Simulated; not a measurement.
# La2IClO2: complex band structure, part 3 of 4

Wanted: the relaxed cell of La2IClO2, its band edges and its decay constants. It is built by putting I for Br in the La2BrClO2 structure of space group P4mm, with the volume rescaled by atomic radii. The parent structure comes from the Materials Project.

PBE DFT, plane waves, PAW files (the session's first sound run).

So far, gap on the k-mesh (eV): step 3 (band edges) 3.39.

The structure was built from a prototype and need not be the compound's stable phase.

**5. Complex bands, plane (100), k-mesh 6×4×6**

Level of this step: PBE DFT, plane waves, PAW files; complex bands by layer matching along the plane's normal.

The same for the (100) plane, at (0, 0) and (0.5, 0), to see how the decay depends on direction.

input.yaml reads:

```yaml
crystal:
  lattice:
    - [4.113084965, 0.0, 0.0]
    - [0.0, 8.695361115, 0.0]
    - [0.0, 0.0, 4.113084965]
  atoms:
    - { symbol: La, position: [0.0, 0.127702353, 0.0] }
    - { symbol: La, position: [0.5, 0.8478486482, 0.5] }
    - { symbol: I, position: [0.5, 0.3527505479, 0.5] }
    - { symbol: Cl, position: [0.0, 0.6908608981, 0.0] }
    - { symbol: O, position: [0.0, 0.9904187764, 0.5] }
    - { symbol: O, position: [0.5, 0.9904187764, 0.0] }
kpoints:
  mp_grid: { grid: [6, 4, 6] }
scf:
  occupations: { method: fixed }
hamiltonian:
  xc: pbe
output:
  eigenvalues: true
  transmission:
    leads: [[0, 0]]
    kpoints: [[0.0, 0.0], [0.5, 0.0]]
    e_range: [-1.0, 4.39]
    de: 0.09
```

The run is started by

```
$ dft run input.yaml --threads 2 --pin off --max-ram 4096MiB --backend cpu --events-out ev --progress --plain --runs-dir out
```

Numbers of over 12 decimals in the logs are rounded to 6 here.

Log:

```text
[...]
Crystal: 6 atoms, lattice volume = 147.103 Å³
Basis set: ecut = 420 eV, 2869 PW (Γ)
Bands: 35, of which v1, the nominal top of the filled ones, is band 29 counted from 1 (28 counted from 0)
Symmetry: 8 space group operations
[...]
k-points: 30 of 144 (time reversal used)
[...]
SCF iter   1: F=—  HF=-22240.245671 eV  |F-HF|=—  |Δ(HF+E_count)|=         —  Δρ=1.95e-3  dr2=4.36e-3  ethr=1.77e-3  ⟨swp⟩=5.6  Hψ=4031  notcnv=0  defer=55
[...]
SCF iter   7: F=-22240.247305 eV  HF=-22240.247305 eV  |F-HF|=4.71e-9  |Δ(HF+E_count)|=   6.53e-7  Δρ=6.11e-6  dr2=9.46e-8  ethr=1.72e-10  ⟨swp⟩=13.7  Hψ=5520  notcnv=0
SCF 1 converged in 7 iterations: F = -22240.247305 eV  dr2 = 9.46e-8
[...]
transmission: 6 of 12 steps passed
transmission: 12 of 12 steps passed
SCF converged after 7 iterations
Free energy (F): -22240.247305 eV
[...]
Internal energy: -22240.247305 eV  (E = F + TS)
E sigma→0 (E₀):  -22240.247305 eV
Fermi energy:    6.964589 eV
[...]
--- Band table (eV; the first three rows and the last of 30) ---
  k-point 0: bands = [... 25 lower, 5.7906, 6.5435, 6.9646, 6.9646, 10.3504, 10.7797, 10.9080, 11.0132, ... 2 higher]
  k-point 1: bands = [... 25 lower, 5.7964, 6.2823, 6.4466, 6.9481, 10.5743, 10.8878, 10.9669, 11.0014, ... 2 higher]
  k-point 2: bands = [... 25 lower, 5.4233, 5.9693, 6.2384, 6.9052, 10.8142, 10.9237, 10.9920, 11.0377, ... 2 higher]
  k-point 29: bands = [... 25 lower, 5.7061, 5.7433, 5.7433, 6.2640, 10.9489, 10.9774, 10.9774, 11.0347, ... 2 higher]
--- Transmission ---
  basis      : 309 plane waves across, 6 finite elements along
  points     : 2, as listed
[...]
crystal 0  : La2Cl1O2I1, at the sites [0, 0], period 4.1131 Å: whole cells are its period
[...]
channels       : 0.000000e0 a spin
[...]
slowest decay  : 0.2623 /Å at (0.0000, 0.0000)
```

Wall time 29 s (2 threads of AMD EPYC 9R45, shared host); peak memory 1.3 GiB; 57 s of CPU time.

This step gave:

```yaml
decay_constant_at_the_filling_level_zone_centre: 0.2623 Å⁻¹
decay_constant_at_the_filling_level_slowest_listed_point: 0.2623 Å⁻¹
```

K parallel (0, 0); values up to 1.5 1/Å, a degenerate pair printed once or twice; energies at which all values exceed this have no row. The Im kz of the slowest decaying states by energy, zero at the highest filled level on the SCF mesh:

```
energy (eV)  decay 1 (Å⁻¹)  decay 2 (Å⁻¹)  decay 3 (Å⁻¹)  decay 4 (Å⁻¹)
      -1.00         0.0764          0.217          0.265          0.545
      -0.82          0.124          0.274          0.357          0.558
      -0.55          0.218          0.325          0.440          0.538
      -0.37          0.179          0.270          0.348          0.481
      -0.19          0.307          0.360          0.369          0.380
      -0.01          0.337          0.381          0.532          0.572
       0.08         0.0765          0.349          0.387          0.447
       0.26          0.133          0.371          0.397          0.513
       0.53          0.182          0.396          0.407          0.541
       0.71          0.204          0.410          0.411          0.551
       0.89          0.221          0.414          0.421          0.559
       1.16          0.241          0.415          0.434          0.566
       1.34          0.250          0.414          0.440          0.568
       1.52          0.257          0.411          0.445          0.561
       1.79          0.264          0.404          0.448          0.540
       1.97          0.266          0.397          0.449          0.524
       2.15          0.266          0.388          0.448          0.507
       2.42          0.263          0.370          0.445          0.480
       2.60          0.257          0.354          0.441          0.459
       2.78          0.247          0.335          0.436          0.438
       3.05          0.215          0.300          0.401          0.426
       3.23          0.164          0.275          0.374          0.418
       3.50          0.233          0.327          0.395          0.431
       3.68          0.183          0.285          0.330          0.387
       3.86          0.226          0.240          0.255          0.325
       4.13         0.0960          0.198          0.282          0.294
       4.31         0.0821          0.102          0.133          0.219
```

K parallel (0.5, 0); values up to 1.5 1/Å, a degenerate pair printed once or twice; energies at which all values exceed this have no row. Im kz of the slowest decaying states against energy, zero at the highest filled level on the SCF mesh:

```
energy (eV)  decay 1 (Å⁻¹)  decay 2 (Å⁻¹)  decay 3 (Å⁻¹)  decay 4 (Å⁻¹)
      -1.00         0.0822          0.265          0.331          0.348
      -0.73          0.200          0.243          0.431          0.453
      -0.46          0.311          0.349          0.483          0.525
      -0.19          0.357          0.411          0.518          0.568
      -0.01         0.0899          0.381          0.440          0.535
       0.08          0.130          0.391          0.452          0.543
       0.35          0.200          0.417          0.483          0.562
       0.62          0.242          0.436          0.506          0.575
       0.89          0.271          0.450          0.524          0.585
       1.16          0.291          0.460          0.539          0.591
       1.43          0.306          0.465          0.550          0.593
       1.70          0.316          0.466          0.558          0.591
       1.88          0.320          0.464          0.562          0.588
       2.15          0.324          0.459          0.565          0.580
       2.42          0.323          0.448          0.565          0.569
       2.69          0.319          0.434          0.555          0.562
       2.96          0.311          0.415          0.538          0.548
       3.23          0.297          0.389          0.513          0.519
       3.50          0.273          0.355          0.462          0.496
       3.77          0.218          0.301          0.397          0.424
       4.04         0.0921          0.189          0.207          0.324
       4.31          0.123          0.140          0.319          0.354
```

At the listed wavevectors the last open channel is at -0.01 eV and the next at +3.41 eV on the grid. At +1.70 eV, the grid energy nearest the filling level (the middle of the gap on the SCF mesh), the slowest state at the listed wavevectors decays with κ = 0.262 Å⁻¹, its amplitude falling by e over 3.8 Å; the first such run, plane (001), gave 0.354 Å⁻¹.

**6. Band edges at another level, cutoff 500 eV**

This step: r2SCAN DFT, plane waves, PAW files.

The edges again with r2SCAN, at the same atoms. Against that run the cutoff is 500 eV against 420.

input.yaml reads:

```yaml
crystal:
  lattice:
    - [4.1130849647, 0.0, 0.0]
    - [0.0, 4.1130849647, 0.0]
    - [0.0, 0.0, 8.695361115]
  atoms:
    - { symbol: La, position: [0.0, 0.0, 0.127702353] }
    - { symbol: La, position: [0.5, 0.5, 0.8478486482] }
    - { symbol: I, position: [0.5, 0.5, 0.3527505479] }
    - { symbol: Cl, position: [0.0, 0.0, 0.6908608981] }
    - { symbol: O, position: [0.5, 0.0, 0.9904187764] }
    - { symbol: O, position: [0.0, 0.5, 0.9904187764] }
kpoints:
  mp_grid: { grid: [6, 6, 4] }
  band_path: { path: [VBM, CBM], npoints: 30 }
scf:
  occupations: { method: fixed }
hamiltonian:
  xc: r2scan
output:
  eigenvalues: true
```

Log:

```text
[...]
Crystal: 6 atoms, lattice volume = 147.103 Å³
Basis set: ecut = 500 eV, 3767 PW (Γ), exchange–correlation on 120×120×256 points (64 copies of the dense FFT grid, shifted against one another)
Bands: 35, of which v1, the nominal top of the filled ones, is band 29 counted from 1 (28 counted from 0)
Symmetry: 8 space group operations
[...]
k-points: 30 of 144 (time reversal used)
[...]
SCF iter   1: F=—  HF=-22292.351289 eV  |F-HF|=—  |Δ(HF+E_count)|=         —  Δρ=9.33e-3  dr2=1.79e-1  dr2_τ=1.51e-1  ethr=1.77e-3  ⟨swp⟩=7.4  Hψ=4206  notcnv=0  defer=80
[...]
SCF iter   8: F=-22292.453853 eV  HF=-22292.453853 eV  |F-HF|=3.78e-10  |Δ(HF+E_count)|=   3.88e-9  Δρ=1.71e-6  dr2=5.05e-9  dr2_τ=1.56e-10  ethr=1.72e-10  ⟨swp⟩=3.4  Hψ=2560  notcnv=0
SCF 1 converged in 8 iterations: F = -22292.453853 eV  dr2 = 5.05e-9
[...]
SCF converged after 8 iterations
Free energy (F): -22292.453853 eV
[...]
Internal energy: -22292.453853 eV  (E = F + TS)
E sigma→0 (E₀):  -22292.453853 eV
Fermi energy:    6.685751 eV
[...]
--- Band table (eV; the first three rows and the last of 30) ---
  k-point 0: bands = [... 25 lower, 5.4804, 6.2451, 6.6858, 6.6858, 10.6021, 11.0951, 11.2567, 11.2846, ... 2 higher]
  k-point 1: bands = [... 25 lower, 5.5203, 6.0165, 6.6596, 6.6596, 10.6317, 11.0737, 11.2846, 11.2911, ... 2 higher]
  k-point 2: bands = [... 25 lower, 5.5602, 5.6224, 6.6321, 6.6321, 10.6649, 11.0486, 11.2847, 11.3053, ... 2 higher]
  k-point 29: bands = [... 25 lower, 5.3922, 5.4526, 5.4526, 5.9746, 11.2964, 11.3443, 11.3443, 11.4026, ... 2 higher]
```

Run time: 14 s. Hardware: 2 threads; peak memory 0.7 GiB.

This step gave:

```yaml
free_energy: -22292.4539 eV
fermi_energy: 6.686 eV
gap_on_the_k_mesh: 3.916 eV
gap_on_path: 3.916 eV, by band count; negative where bands overlap
direct_gap_on_path: 3.916 eV
```

Levels at VBM (eV): -3.37, -2.86, -2.70, -2.70, -2.22, -2.07, -2.07, -1.21, -1.21, -0.44, 0.00, 0.00, 3.92, 4.41, 4.57, 4.60, 4.73, 4.75.

The searched edges give 3.92 eV, as on the mesh.

Between step 3 and this run (r2SCAN and cutoff 500 eV) the value for the gap on the k-mesh moves from 3.39 eV to 3.92 eV.

**7. Complex bands at another level, cutoff 500 eV**

This step: r2SCAN DFT, plane waves, PAW files; complex bands by layer matching along the plane's normal.

The complex bands at that level, over its own gap, at (0, 0) and (0.5, 0).

Edit input.yaml of step 6 so:

```diff
@@ -2,4 +2,4 @@
   lattice:
-    - [4.1130849647, 0.0, 0.0]
-    - [0.0, 4.1130849647, 0.0]
+    - [4.113084965, 0.0, 0.0]
+    - [0.0, 4.113084965, 0.0]
     - [0.0, 0.0, 8.695361115]
@@ -14,3 +14,2 @@
   mp_grid: { grid: [6, 6, 4] }
-  band_path: { path: [VBM, CBM], npoints: 30 }
 scf:
@@ -21 +20,6 @@
   eigenvalues: true
+  transmission:
+    leads: [[0, 0]]
+    kpoints: [[0.0, 0.0], [0.5, 0.0]]
+    e_range: [-1.0, 4.92]
+    de: 0.15
```

Log:

```text
[...]
Crystal: 6 atoms, lattice volume = 147.103 Å³
Basis set: ecut = 500 eV, 3767 PW (Γ), exchange–correlation on 120×120×256 points (64 copies of the dense FFT grid, shifted against one another)
Bands: 35, of which v1, the nominal top of the filled ones, is band 29 counted from 1 (28 counted from 0)
Symmetry: 8 space group operations
[...]
k-points: 30 of 144 (time reversal used)
[...]
SCF iter   1: F=—  HF=-22292.351289 eV  |F-HF|=—  |Δ(HF+E_count)|=         —  Δρ=9.33e-3  dr2=1.79e-1  dr2_τ=1.51e-1  ethr=1.77e-3  ⟨swp⟩=7.4  Hψ=4206  notcnv=0  defer=80
[...]
SCF iter   8: F=-22292.453853 eV  HF=-22292.453853 eV  |F-HF|=3.71e-10  |Δ(HF+E_count)|=   3.89e-9  Δρ=1.71e-6  dr2=5.05e-9  dr2_τ=1.56e-10  ethr=1.72e-10  ⟨swp⟩=3.4  Hψ=2560  notcnv=0
SCF 1 converged in 8 iterations: F = -22292.453853 eV  dr2 = 5.05e-9
[...]
transmission: 12 of 24 steps passed
transmission: 24 of 24 steps passed
SCF converged after 8 iterations
Free energy (F): -22292.453853 eV
[...]
Internal energy: -22292.453853 eV  (E = F + TS)
E sigma→0 (E₀):  -22292.453853 eV
Fermi energy:    6.685751 eV
[...]
--- Band table (eV; the first three rows and the last of 30) ---
  k-point 0: bands = [... 25 lower, 5.4804, 6.2451, 6.6858, 6.6858, 10.6021, 11.0951, 11.2567, 11.2846, ... 2 higher]
  k-point 1: bands = [... 25 lower, 5.5203, 6.0165, 6.6596, 6.6596, 10.6317, 11.0737, 11.2846, 11.2911, ... 2 higher]
  k-point 2: bands = [... 25 lower, 5.5602, 5.6224, 6.6321, 6.6321, 10.6649, 11.0486, 11.2847, 11.3053, ... 2 higher]
  k-point 29: bands = [... 25 lower, 5.3922, 5.4526, 5.4526, 5.9746, 11.2964, 11.3443, 11.3443, 11.4026, ... 2 higher]
--- Transmission ---
  basis      : 177 plane waves across, 12 finite elements along
  points     : 2, as listed
[...]
channels       : 0.000000e0 a spin
[...]
slowest decay  : 0.3793 /Å at (0.0000, 0.0000)
```

Elapsed: 11 s, on 2 threads; peak memory 0.93 GiB; 21 s of CPU time.

This step gave:

* level to which the leads are filled: 1.958 eV from the Fermi level
* decay constant at the filling level, zone centre: 0.3793 Å⁻¹
* decay constant at the filling level, slowest listed point: 0.3793 Å⁻¹

K parallel (0, 0); values up to 1.5 1/Å, a degenerate pair printed once or twice; energies at which all values exceed this have no row. The Im kz of the slowest decaying states by energy, zero at the highest filled level on the SCF mesh:

```
energy (eV)  decay 1 (Å⁻¹)  decay 2 (Å⁻¹)  decay 3 (Å⁻¹)  decay 4 (Å⁻¹)
      -1.00          0.238          0.952           1.11           1.11
      -0.70          0.333          0.943           1.09           1.10
      -0.40         0.0728          0.332          0.931           1.07
      -0.10          0.183          0.200          0.916          0.993
       0.05          0.204          0.235          0.908          0.959
       0.20          0.262          0.346          0.899          0.932
       0.50          0.303          0.463          0.879          0.885
       0.80          0.332          0.529          0.844          0.857
       1.10          0.353          0.574          0.806          0.833
       1.40          0.367          0.607          0.770          0.806
       1.70          0.375          0.630          0.735          0.776
       2.00          0.379          0.648          0.701          0.742
       2.15          0.380          0.654          0.684          0.724
       2.45          0.377          0.649          0.664          0.683
       2.75          0.371          0.614          0.636          0.668
       3.05          0.360          0.578          0.578          0.668
       3.35          0.344          0.503          0.539          0.662
       3.65          0.322          0.388          0.498          0.649
       3.95          0.292          0.453          0.625          0.887
       4.25          0.225          0.243          0.403          0.583
       4.55         0.0941          0.355          0.366          0.490
       4.85          0.264          0.445          0.482          0.642
```

K parallel (0.5, 0); values up to 1.5 1/Å, a degenerate pair printed once or twice; energies at which all values exceed this have no row. Im kz of the slowest decaying states against energy, zero at the highest filled level on the SCF mesh:

```
energy (eV)  decay 1 (Å⁻¹)  decay 2 (Å⁻¹)  decay 3 (Å⁻¹)  decay 4 (Å⁻¹)
      -1.00          0.213          0.301          0.627          0.685
      -0.55          0.349          0.409          0.556          0.743
      -0.10          0.203          0.467          0.488          0.776
       0.05          0.401          0.482          0.525          0.784
       0.20          0.488          0.495          0.562          0.790
       0.65          0.528          0.588          0.707          0.801
       1.10          0.554          0.628          0.711          0.804
       1.55          0.579          0.646          0.707          0.793
       2.00          0.610          0.650          0.651          0.734
       2.30          0.587          0.649          0.660          0.784
       2.75          0.525          0.636          0.639          0.766
       3.20          0.469          0.604          0.621          0.743
       3.65          0.408          0.562          0.591          0.712
       3.95          0.356          0.526          0.563          0.686
       4.40          0.184          0.446          0.486          0.633
       4.85          0.253          0.275          0.468          0.545
```

At the listed wavevectors the last open channel is at -0.55 eV and the next at +3.95 eV on the grid, wider than the gap, since narrow bands can fall between grid energies. At +2.00 eV, the grid energy nearest the filling level (the middle of the gap on the SCF mesh), the slowest state at the listed wavevectors decays with κ = 0.379 Å⁻¹, its amplitude falling by e over 2.6 Å; the first such run, plane (001), gave 0.354 Å⁻¹.

[end of part 3 of 4]

[Logs are printed without paths, hosts, clocks, repeated set-up lines and the standing remarks that a program may print on its own settings, such as how far it seeks lower states.]

[Hosts, paths, dates, database ids (printed as entryN), source tags and the programs' standing remarks are cut or masked in the printed files.]
